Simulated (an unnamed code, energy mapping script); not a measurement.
# VSe2 monolayer: J from the energies of magnetic orders, part 2 of 2

Aim: the exchange couplings of VSe2 monolayer from the energies of a few collinear orders, and the ordering temperature that they give.

PBE with U = 1.28 eV on V d, ortho-atomic projectors; plane waves, U on orthogonalised atomic orbitals unless named otherwise, collinear spin, no spin–orbit coupling.

So far. Step 4 (Order 2: compensated +−, cell A of 6 atoms): The run ends antiferromagnetic, 15.37 meV a magnetic atom above the parallel order of its cell, a difference that unlike orbital or electronic states can set, not exchange alone (energies taken at zero occupation width, not the printed F). Step 5 (Run 3 (parallel; cell B, 9 atoms)): The run ends ferromagnetic.

## (6) Uncompensated ++− start in cell B (9 atoms)

This order reverses 2.67 of the 6 neighbours at 3.35 Å, 4 of the 6 neighbours at 5.81 Å and 2.67 of the 6 neighbours at 6.71 Å, counted for an average magnetic atom.

input.yaml

```yaml
crystal:
  lattice:
    - [3.354999867, 0.0, 0.0]
    - [-5.032499802, 8.716545345, 0.0]
    - [0.0, 0.0, 18.067]
  atoms:
    - { symbol: V, position: [0.0, 0.0, 0.5], spin: 2.0 }
    - { symbol: V, position: [0.0, 0.333333333, 0.5], spin: 2.0 }
    - { symbol: V, position: [0.0, 0.666666667, 0.5], spin: -2.0 }
    - { symbol: Se, position: [0.666666667, 0.111111111, 0.584879] }
    - { symbol: Se, position: [0.666666667, 0.444444444, 0.584879] }
    - { symbol: Se, position: [0.666666667, 0.777777778, 0.584879] }
    - { symbol: Se, position: [0.333333333, 0.222222222, 0.415121] }
    - { symbol: Se, position: [0.333333333, 0.555555556, 0.415121] }
    - { symbol: Se, position: [0.333333333, 0.888888889, 0.415121] }
magnetization:
  spin_polarized: true
kpoints:
  mp_grid: { grid: [12, 4, 1] }
hamiltonian:
  xc: pbe
  hubbard:
    sites:
      - { species: V, l: d, u_eff: 1.28 }
      - { site: 0, l: d, u_eff: 1.28, starting_ns: [{ spin: up, occupation_matrix: v1_major }, { spin: down, occupation_matrix: v1_minor }] }
      - { site: 1, l: d, u_eff: 1.28, starting_ns: [{ spin: up, occupation_matrix: v1_major }, { spin: down, occupation_matrix: v1_minor }] }
      - { site: 2, l: d, u_eff: 1.28, starting_ns: [{ spin: up, occupation_matrix: v1_minor }, { spin: down, occupation_matrix: v1_major }] }
    projectors: ortho-atomic
    occupation_matrices:
      v1_major:
        matrix:
          - [0.561, 0.0, 0.0, 0.0, 0.0]
          - [0.0, 0.555, 0.0, 0.0, 0.075]
          - [0.0, 0.0, 0.555, 0.075, 0.0]
          - [0.0, 0.0, 0.075, 0.493, 0.0]
          - [0.0, 0.075, 0.0, 0.0, 0.493]
      v1_minor:
        matrix:
          - [0.121, 0.0, 0.0, 0.0, 0.0]
          - [0.0, 0.312, 0.0, 0.0, -0.104]
          - [0.0, 0.0, 0.312, -0.104, 0.0]
          - [0.0, 0.0, -0.104, 0.216, 0.0]
          - [0.0, -0.104, 0.0, 0.0, 0.216]
scf:
  occupations: { method: fermi_dirac, width: 0.05 }
output:
  eigenvalues: true
```

On the command line:

```
dft run input.yaml --threads 4 --pin off --max-ram 8192MiB --backend cpu --events-out ev --progress --plain --runs-dir out
```

Numbers of over 12 decimals in the logs are rounded to 6 here.

The log of the run:

```text
[...]
Crystal: 9 atoms, lattice volume = 528.352 Å³
Basis set: ecut = 420 eV, 10377 PW (Γ)
Bands: 85, of which v1, the nominal top of the filled ones, is band 68 counted from 1 (67 counted from 0)
Symmetry: 4 space group operations
[...]
k-points: 17 of 48
[...]
Starting moments: Σ|m| = 6 μB on 3 of 9 sites
[...]
k-point 1 ↑: bands = [... 64 lower, -0.7401, -0.5845, -0.2810, -0.1377, 0.7680, 0.8388, 0.8736, 0.9803, ... 13 higher]
  k-point 2 ↑: bands = [... 64 lower, -0.7474, -0.6607, -0.4652, -0.2651, 0.8081, 0.8286, 0.8528, 0.9170, ... 13 higher]
  k-point 16 ↓: bands = [... 64 lower, -1.4389, -1.3652, -0.1689, 0.1220, 0.9770, 1.4555, 1.4726, 2.0924, ... 13 higher]
Occupation matrices written to <dir>
[key lines of the parts left out:]
SCF converged after 33 iterations
Magnetization: 0.9560 μB (67.9780 up, 67.0220 down)
Free energy (F): -41553.705869 eV
Fermi energy:    0.180606 eV
```

Run time: 51 s. Hardware: 4 threads of Arm Neoverse V2, shared host; peak memory 2.2 GiB.

The run ends ferrimagnetic, 26.96 meV a magnetic atom above the parallel order of its cell, a difference that unlike orbital or electronic states can set, not exchange alone (energies taken at zero occupation width, not the printed F).

## (7) Run 5 (parallel; cell C, 9 atoms)

The parallel order again, as the reference for this cell.

This run holds the same structure in another cell (a 3.355 → 5.811 Å, γ 120.0 → 30.0°).

input.yaml

```yaml
crystal:
  lattice:
    - [-1.0e-09, 5.81103023, 0.0]
    - [-5.032499802, 8.716545345, 0.0]
    - [0.0, 0.0, 18.067]
  atoms:
    - { symbol: V, position: [0.0, 0.0, 0.5], spin: 2.0 }
    - { symbol: V, position: [0.0, 0.333333333, 0.5], spin: 2.0 }
    - { symbol: V, position: [0.0, 0.666666667, 0.5], spin: 2.0 }
    - { symbol: Se, position: [0.666666667, 0.666666666, 0.584879] }
    - { symbol: Se, position: [0.666666667, 0.0, 0.584879] }
    - { symbol: Se, position: [0.666666667, 0.333333333, 0.584879] }
    - { symbol: Se, position: [0.333333333, 0.0, 0.415121] }
    - { symbol: Se, position: [0.333333333, 0.333333334, 0.415121] }
    - { symbol: Se, position: [0.333333333, 0.666666667, 0.415121] }
magnetization:
  spin_polarized: true
kpoints:
  mp_grid: { grid: [11, 11, 1] }
hamiltonian:
  xc: pbe
  hubbard:
    sites:
      - { species: V, l: d, u_eff: 1.28 }
      - { site: 0, l: d, u_eff: 1.28, starting_ns: [{ spin: up, occupation_matrix: v1_major }, { spin: down, occupation_matrix: v1_minor }] }
      - { site: 1, l: d, u_eff: 1.28, starting_ns: [{ spin: up, occupation_matrix: v1_major }, { spin: down, occupation_matrix: v1_minor }] }
      - { site: 2, l: d, u_eff: 1.28, starting_ns: [{ spin: up, occupation_matrix: v1_major }, { spin: down, occupation_matrix: v1_minor }] }
    projectors: ortho-atomic
    occupation_matrices:
      v1_major:
        matrix:
          - [0.561, 0.0, 0.0, 0.0, 0.0]
          - [0.0, 0.555, 0.0, 0.0, 0.075]
          - [0.0, 0.0, 0.555, 0.075, 0.0]
          - [0.0, 0.0, 0.075, 0.493, 0.0]
          - [0.0, 0.075, 0.0, 0.0, 0.493]
      v1_minor:
        matrix:
          - [0.121, 0.0, 0.0, 0.0, 0.0]
          - [0.0, 0.312, 0.0, 0.0, -0.104]
          - [0.0, 0.0, 0.312, -0.104, 0.0]
          - [0.0, 0.0, -0.104, 0.216, 0.0]
          - [0.0, -0.104, 0.0, 0.0, 0.216]
scf:
  occupations: { method: fermi_dirac, width: 0.05 }
output:
  eigenvalues: true
```

The log of the run:

```text
[...]
Crystal: 9 atoms, lattice volume = 528.352 Å³
Basis set: ecut = 420 eV, 10321 PW (Γ)
Bands: 85, of which v1, the nominal top of the filled ones, is band 68 counted from 1 (67 counted from 0)
Symmetry: 36 space group operations
[...]
k-points: 16 of 121
[...]
Starting moments: Σ|m| = 6 μB on 3 of 9 sites
[...]
k-point 0 ↑: bands = [... 64 lower, -0.5598, -0.5598, -0.1713, 0.2813, 0.2813, 0.5660, 0.5660, 0.5660, ... 13 higher]
  k-point 1 ↑: bands = [... 64 lower, -0.6264, -0.6228, -0.2148, 0.2451, 0.2685, 0.5588, 0.5764, 0.5840, ... 13 higher]
  k-point 2 ↑: bands = [... 64 lower, -0.9039, -0.7562, -0.2988, 0.1283, 0.2324, 0.5756, 0.5768, 0.6121, ... 13 higher]
  k-point 15 ↓: bands = [... 64 lower, -0.7119, -0.7119, 0.7166, 0.8615, 0.8615, 2.1981, 2.1981, 2.1996, ... 13 higher]
Occupation matrices written to <dir>
[key lines of the parts left out:]
SCF converged after 17 iterations
Magnetization: 3.3103 μB (69.1551 up, 65.8449 down)
Free energy (F): -41553.782305 eV
Fermi energy:    0.408684 eV
```

It took 28 s on 4 threads; peak memory 2.3 GiB; 1.8 min of CPU time.

The run ends ferromagnetic. For each magnetic atom its energy differs from the parallel run of the first cell by 0.04 meV, an error that one common reference would have brought in.

## (8) Run 6 (uncompensated ++−; cell C, 9 atoms)

This order reverses 4 of the 6 neighbours at 3.35 Å, 0 of the 6 neighbours at 5.81 Å and 4 of the 6 neighbours at 6.71 Å, counted for an average magnetic atom.

input.yaml: that of step 7 with these lines changed.

```diff
@@ -8,3 +8,3 @@
     - { symbol: V, position: [0.0, 0.333333333, 0.5], spin: 2.0 }
-    - { symbol: V, position: [0.0, 0.666666667, 0.5], spin: 2.0 }
+    - { symbol: V, position: [0.0, 0.666666667, 0.5], spin: -2.0 }
     - { symbol: Se, position: [0.666666667, 0.666666666, 0.584879] }
@@ -26,3 +26,3 @@
       - { site: 1, l: d, u_eff: 1.28, starting_ns: [{ spin: up, occupation_matrix: v1_major }, { spin: down, occupation_matrix: v1_minor }] }
-      - { site: 2, l: d, u_eff: 1.28, starting_ns: [{ spin: up, occupation_matrix: v1_major }, { spin: down, occupation_matrix: v1_minor }] }
+      - { site: 2, l: d, u_eff: 1.28, starting_ns: [{ spin: up, occupation_matrix: v1_minor }, { spin: down, occupation_matrix: v1_major }] }
     projectors: ortho-atomic
```

The log of the run:

```text
[...]
Crystal: 9 atoms, lattice volume = 528.352 Å³
Basis set: ecut = 420 eV, 10321 PW (Γ)
Bands: 85, of which v1, the nominal top of the filled ones, is band 68 counted from 1 (67 counted from 0)
Symmetry: 12 space group operations
[...]
k-points: 16 of 121
[...]
Starting moments: Σ|m| = 6 μB on 3 of 9 sites
[...]
k-point 0 ↑: bands = [... 64 lower, -0.3578, -0.3578, 0.2285, 0.5013, 0.5013, 0.5942, 1.1346, 1.1346, ... 13 higher]
  k-point 1 ↑: bands = [... 64 lower, -0.4298, -0.4207, 0.1655, 0.4616, 0.5099, 0.5995, 1.0139, 1.1329, ... 13 higher]
  k-point 2 ↑: bands = [... 64 lower, -0.7248, -0.5810, 0.0179, 0.3250, 0.5259, 0.6043, 0.8955, 1.1014, ... 13 higher]
  k-point 15 ↓: bands = [... 64 lower, -0.9377, -0.6701, -0.2006, 0.1075, 0.3826, 1.4659, 1.5938, 1.9195, ... 13 higher]
Occupation matrices written to <dir>
[key lines of the parts left out:]
SCF converged after 32 iterations
Magnetization: 1.0884 μB (68.0442 up, 66.9558 down)
Free energy (F): -41553.719397 eV
Fermi energy:    0.270814 eV
```

Elapsed: 46 s, on 4 threads; peak memory 2.3 GiB.

The run ends ferrimagnetic, 21.59 meV a magnetic atom above the parallel order of its cell, a difference that unlike orbital or electronic states can set, not exchange alone (energies taken at zero occupation width, not the printed F).

## (9) Run 7 (parallel; cell D, 12 atoms)

A new cell needs its own zero of energy.

input.yaml

```yaml
crystal:
  lattice:
    - [-1.0e-09, 5.81103023, 0.0]
    - [-6.709999736, 11.62206046, 0.0]
    - [0.0, 0.0, 18.067]
  atoms:
    - { symbol: V, position: [0.0, 0.0, 0.5], spin: 2.0 }
    - { symbol: V, position: [0.0, 0.25, 0.5], spin: 2.0 }
    - { symbol: V, position: [0.0, 0.5, 0.5], spin: 2.0 }
    - { symbol: V, position: [0.0, 0.75, 0.5], spin: 2.0 }
    - { symbol: Se, position: [0.666666667, 0.75, 0.584879] }
    - { symbol: Se, position: [0.666666667, 0.0, 0.584879] }
    - { symbol: Se, position: [0.666666667, 0.25, 0.584879] }
    - { symbol: Se, position: [0.666666667, 0.5, 0.584879] }
    - { symbol: Se, position: [0.333333333, 0.0, 0.415121] }
    - { symbol: Se, position: [0.333333333, 0.25, 0.415121] }
    - { symbol: Se, position: [0.333333333, 0.5, 0.415121] }
    - { symbol: Se, position: [0.333333333, 0.75, 0.415121] }
magnetization:
  spin_polarized: true
kpoints:
  mp_grid: { grid: [12, 6, 1] }
hamiltonian:
  xc: pbe
  hubbard:
    sites:
      - { species: V, l: d, u_eff: 1.28 }
      - { site: 0, l: d, u_eff: 1.28, starting_ns: [{ spin: up, occupation_matrix: v1_major }, { spin: down, occupation_matrix: v1_minor }] }
      - { site: 1, l: d, u_eff: 1.28, starting_ns: [{ spin: up, occupation_matrix: v1_major }, { spin: down, occupation_matrix: v1_minor }] }
      - { site: 2, l: d, u_eff: 1.28, starting_ns: [{ spin: up, occupation_matrix: v1_major }, { spin: down, occupation_matrix: v1_minor }] }
      - { site: 3, l: d, u_eff: 1.28, starting_ns: [{ spin: up, occupation_matrix: v1_major }, { spin: down, occupation_matrix: v1_minor }] }
    projectors: ortho-atomic
    occupation_matrices:
      v1_major:
        matrix:
          - [0.561, 0.0, 0.0, 0.0, 0.0]
          - [0.0, 0.555, 0.0, 0.0, 0.075]
          - [0.0, 0.0, 0.555, 0.075, 0.0]
          - [0.0, 0.0, 0.075, 0.493, 0.0]
          - [0.0, 0.075, 0.0, 0.0, 0.493]
      v1_minor:
        matrix:
          - [0.121, 0.0, 0.0, 0.0, 0.0]
          - [0.0, 0.312, 0.0, 0.0, -0.104]
          - [0.0, 0.0, 0.312, -0.104, 0.0]
          - [0.0, 0.0, -0.104, 0.216, 0.0]
          - [0.0, -0.104, 0.0, 0.0, 0.216]
scf:
  occupations: { method: fermi_dirac, width: 0.05 }
output:
  eigenvalues: true
```

The log of the run:

```text
[...]
k-point 1 ↑: bands = [... 86 lower, -0.6934, -0.6750, -0.3012, -0.2477, -0.0719, 0.2591, 0.4302, 0.5585, ... 19 higher]
  k-point 2 ↑: bands = [... 86 lower, -1.0081, -0.7827, -0.3415, -0.2802, 0.0054, 0.2792, 0.5301, 0.5616, ... 19 higher]
  k-point 27 ↓: bands = [... 86 lower, -1.2182, -1.2182, 1.3250, 1.3250, 1.3250, 1.3250, 1.9675, 1.9675, ... 19 higher]
Occupation matrices written to <dir>
[key lines of the parts left out:]
SCF converged after 20 iterations
Magnetization: 4.3835 μB (92.1917 up, 87.8083 down)
Free energy (F): -55405.042624 eV
Fermi energy:    0.404379 eV
```

Run time: 1.7 min. Hardware: 4 threads; peak memory 4.5 GiB.

The run ends ferromagnetic. For each magnetic atom its energy differs from the parallel run of the first cell by -0.05 meV, an error that one common reference would have brought in.

## (10) Run 8 (compensated ++−−; cell D, 12 atoms)

This order reverses 4 of the 6 neighbours at 3.35 Å, 2 of the 6 neighbours at 5.81 Å and 4 of the 6 neighbours at 6.71 Å, counted for an average magnetic atom.

input.yaml: that of step 9 with these lines changed.

```diff
@@ -8,4 +8,4 @@
     - { symbol: V, position: [0.0, 0.25, 0.5], spin: 2.0 }
-    - { symbol: V, position: [0.0, 0.5, 0.5], spin: 2.0 }
-    - { symbol: V, position: [0.0, 0.75, 0.5], spin: 2.0 }
+    - { symbol: V, position: [0.0, 0.5, 0.5], spin: -2.0 }
+    - { symbol: V, position: [0.0, 0.75, 0.5], spin: -2.0 }
     - { symbol: Se, position: [0.666666667, 0.75, 0.584879] }
@@ -29,4 +29,4 @@
       - { site: 1, l: d, u_eff: 1.28, starting_ns: [{ spin: up, occupation_matrix: v1_major }, { spin: down, occupation_matrix: v1_minor }] }
-      - { site: 2, l: d, u_eff: 1.28, starting_ns: [{ spin: up, occupation_matrix: v1_major }, { spin: down, occupation_matrix: v1_minor }] }
-      - { site: 3, l: d, u_eff: 1.28, starting_ns: [{ spin: up, occupation_matrix: v1_major }, { spin: down, occupation_matrix: v1_minor }] }
+      - { site: 2, l: d, u_eff: 1.28, starting_ns: [{ spin: up, occupation_matrix: v1_minor }, { spin: down, occupation_matrix: v1_major }] }
+      - { site: 3, l: d, u_eff: 1.28, starting_ns: [{ spin: up, occupation_matrix: v1_minor }, { spin: down, occupation_matrix: v1_major }] }
     projectors: ortho-atomic
```

The log of the run:

```text
[...]
Crystal: 12 atoms, lattice volume = 704.469 Å³
Basis set: ecut = 420 eV, 13793 PW (Γ)
Bands: 113, of which v1, the nominal top of the filled ones, is band 90 counted from 1 (89 counted from 0)
Symmetry: 4 space group operations
[...]
k-points: 28 of 72
[...]
Starting moments: Σ|m| = 8 μB on 4 of 12 sites
[...]
k-point 1 ↑: bands = [... 86 lower, -0.4394, -0.2327, -0.1160, 0.2706, 0.5690, 0.6964, 0.9724, 1.0624, ... 19 higher]
  k-point 2 ↑: bands = [... 86 lower, -0.9695, -0.5284, -0.0932, 0.1888, 0.6328, 0.6918, 0.9047, 0.9697, ... 19 higher]
  k-point 27 ↓: bands = [... 86 lower, -1.2191, -1.2191, -0.1340, -0.1340, 0.6026, 0.6026, 0.8250, 0.8250, ... 19 higher]
Occupation matrices written to <dir>
[key lines of the parts left out:]
SCF converged after 23 iterations
Magnetization: 0.0000 μB (90.0000 up, 90.0000 down)
Free energy (F): -55404.950859 eV
Fermi energy:    0.193654 eV
```

The job ended after 67 s (4 threads; peak memory 4.5 GiB; 4.4 min of CPU time).

The run ends antiferromagnetic, 25.38 meV a magnetic atom above the parallel order of its cell, a difference that unlike orbital or electronic states can set, not exchange alone (energies taken at zero occupation width, not the printed F).

## (11) The fit

Each energy difference is a sum of couplings weighted by the pairs that the order reverses. A few near shells are fitted to the differences by least squares. Energies are those extrapolated to zero occupation width, not the free energies F.

Energies from the parallel order of the same cell:

```tsv
order	atoms	energy (meV a magnetic atom)	moments (μB)	moments kept as typed	opposed neighbours at 3.35, 5.81, 6.71 Å
parallel in cell A	6	0.00	1.21	yes	0, 0, 0
compensated +− in cell A	6	15.37	1.13	yes	4, 4, 0
parallel in cell B	9	0.00	1.21	yes	0, 0, 0
uncompensated ++− in cell B	9	26.96	1.11 to 1.14	yes	2.67, 4, 2.67
parallel in cell C	9	0.00	1.20	yes	0, 0, 0
uncompensated ++− in cell C	9	21.59	1.02 to 1.08	yes	4, 0, 4
parallel in cell D	12	0.00	1.20	yes	0, 0, 0
compensated ++−− in cell D	12	25.38	1.06	yes	4, 2, 4
```

The Heisenberg fit (each pair counts twice, positive J is ferromagnetic):

```tsv
pair	distance (Å)	neighbours	J (meV)
V–V	3.35	6	0.360
V–V	5.81	6	1.56
V–V	6.71	6	2.22
```

## (12) Summary of results

| Quantity | Value |
| --- | --- |
| couplings | not to be trusted |

**Reading.** Between the runs the occupations of the corrected shell change by more than 0.2 electrons in one orbital, or the parallel runs differ in their moments. Whether a run was caught in another orbital state or the shell answers to the reversal itself, the energy differences hold more than the exchange of fixed moments, so a Heisenberg reading is in doubt.

[Logs and program files are shortened in this print: banners, set-up blocks, solver, clock and traceback lines can be left out without a mark of their own.]

[Logs are printed without paths, hosts, clocks, repeated set-up lines and the standing remarks that a program may print on its own settings, such as how far it seeks lower states.]

[Hosts, paths, dates, database ids (printed as entryN), source tags and the programs' standing remarks are cut or masked in the printed files.]

[Where a cell is said to come from a database of computed structures, the database is the Materials Project.]
